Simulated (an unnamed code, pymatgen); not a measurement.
## An unknown phase: cell and symmetry from its lines

A single-phase powder gives the lines below with X-rays of λ = 0.6887 Å. It contains Sn, Ga, N and C.

The pattern is calculated, not measured: kinematic powder X-ray diffraction, neutral independent atoms without anomalous dispersion, Lorentz-polarisation factor of an unpolarised beam without monochromator (pymatgen; isotropic B of 0.45 Å² (Sn), 0.63 Å² (Ga), 0.68 Å² (N) and 0.82 Å² (C)). The library's third form-factor coefficient of Sn was corrected from 2.118 to 2.78. Listed are lines of intensity 0.5 or more between 2° and 15°.

| 2θ (°) | d (Å) | I |
| --- | --- | --- |
| 6.560 | 6.0185 | 3.9 |
| 6.956 | 5.6759 | 4.6 |
| 9.556 | 4.1342 | 2.7 |
| 9.579 | 4.1243 | 3.1 |
| 11.299 | 3.4981 | 1.9 |
| 13.076 | 3.0243 | 67.1 |
| 13.142 | 3.0092 | 33.2 |
| 13.280 | 2.9779 | 2.5 |
| 13.939 | 2.8379 | 90.8 |
| 14.818 | 2.6704 | 100.0 |
| 14.833 | 2.6677 | 97.0 |
| 14.869 | 2.6613 | 48.1 |
| 14.899 | 2.6560 | 49.3 |

Q: What are the crystal system, the lattice parameters and the possible space groups?

A cell with monoclinic axes accounts for every line: 1/d² = h²a*² + k²b*² + l²c*² + 2hl a*c* cos β*. Least squares over the listed lines gives a*² = 0.031041, b*² = 0.081724, c*² = 0.027609 and 2a*c* cos β* = 0.000141 Å⁻².

| 2θ (°) | 1/d² obs | hkl | 1/d² calc |
| --- | --- | --- | --- |
| 6.560 | 0.02761 | 001 | 0.02761 |
| 6.956 | 0.03104 | 100 | 0.03104 |
| 9.556 | 0.05851 | 1 0 -1 | 0.05851 |
| 9.579 | 0.05879 | 101 | 0.05879 |
| 11.299 | 0.08173 | 010 | 0.08172 |
| 13.076 | 0.10933 | 011 | 0.10933 |
| 13.142 | 0.11044 | 002 | 0.11044 |
| 13.280 | 0.11276 | 110 | 0.11276 |
| 13.939 | 0.12417 | 200 | 0.12417 |
| 14.818 | 0.14023 | 1 1 -1 | 0.14023 |
| 14.833 | 0.14052 | 111 | 0.14052 |
| 14.869 | 0.14120 | 1 0 -2 | 0.14120 |
| 14.899 | 0.14176 | 102 | 0.14176 |

Cell: a = 5.6759 Å, b = 3.4980 Å, c = 6.0183 Å, β = 90.14°; volume 119.5 Å³. Other choices of a and c in the same plane describe the same lattice.

In the true structure no condition holds for general hkl: the lattice is primitive. The space group sets no further condition on zones or rows. Absences alone leave P2, Pm and P2/m; intensities must choose among them.

The lines alone don't give the cell's content. In the model, 1 formula unit of GaSn3C3N fills the cell, 14.9 Å³ a site, density 6.61 g/cm³.

The structure behind the pattern is GaSn3C3N in Pm (no. 6):

```csv
site,atom,x,y,z
1b,Sn,0.9981,1/2,0.8344
1a,Sn,0.4970,0,0.6650
1a,Sn,0.9962,0,0.3251
1b,Ga,0.4923,1/2,0.1601
1a,N,0.6133,0,0.3201
1a,C,0.1170,0,0.6610
1b,C,0.6175,1/2,0.8421
1b,C,0.1341,1/2,0.1676
```

A made-up structure: cell and coordinates come from a r2SCAN relaxation of a made-up starting structure.

Wall times of the underlying runs (GaSn3C3N), all on 4 threads of Arm Neoverse V1, shared host:

| program | run | level | atoms | k-mesh | cutoff | wall time |
| --- | --- | --- | --- | --- | --- | --- |
| pymatgen | X-ray powder pattern | – | – | – | – | 1.4 s |
| unnamed code | cell relaxation | r2SCAN | 8 | 5×8×5 | 500 eV | 2.2 min |

[Logs are printed without paths, hosts, clocks, repeated set-up lines and the standing remarks that a program may print on its own settings, such as how far it seeks lower states.]

[A formula made up here can match a known compound.]
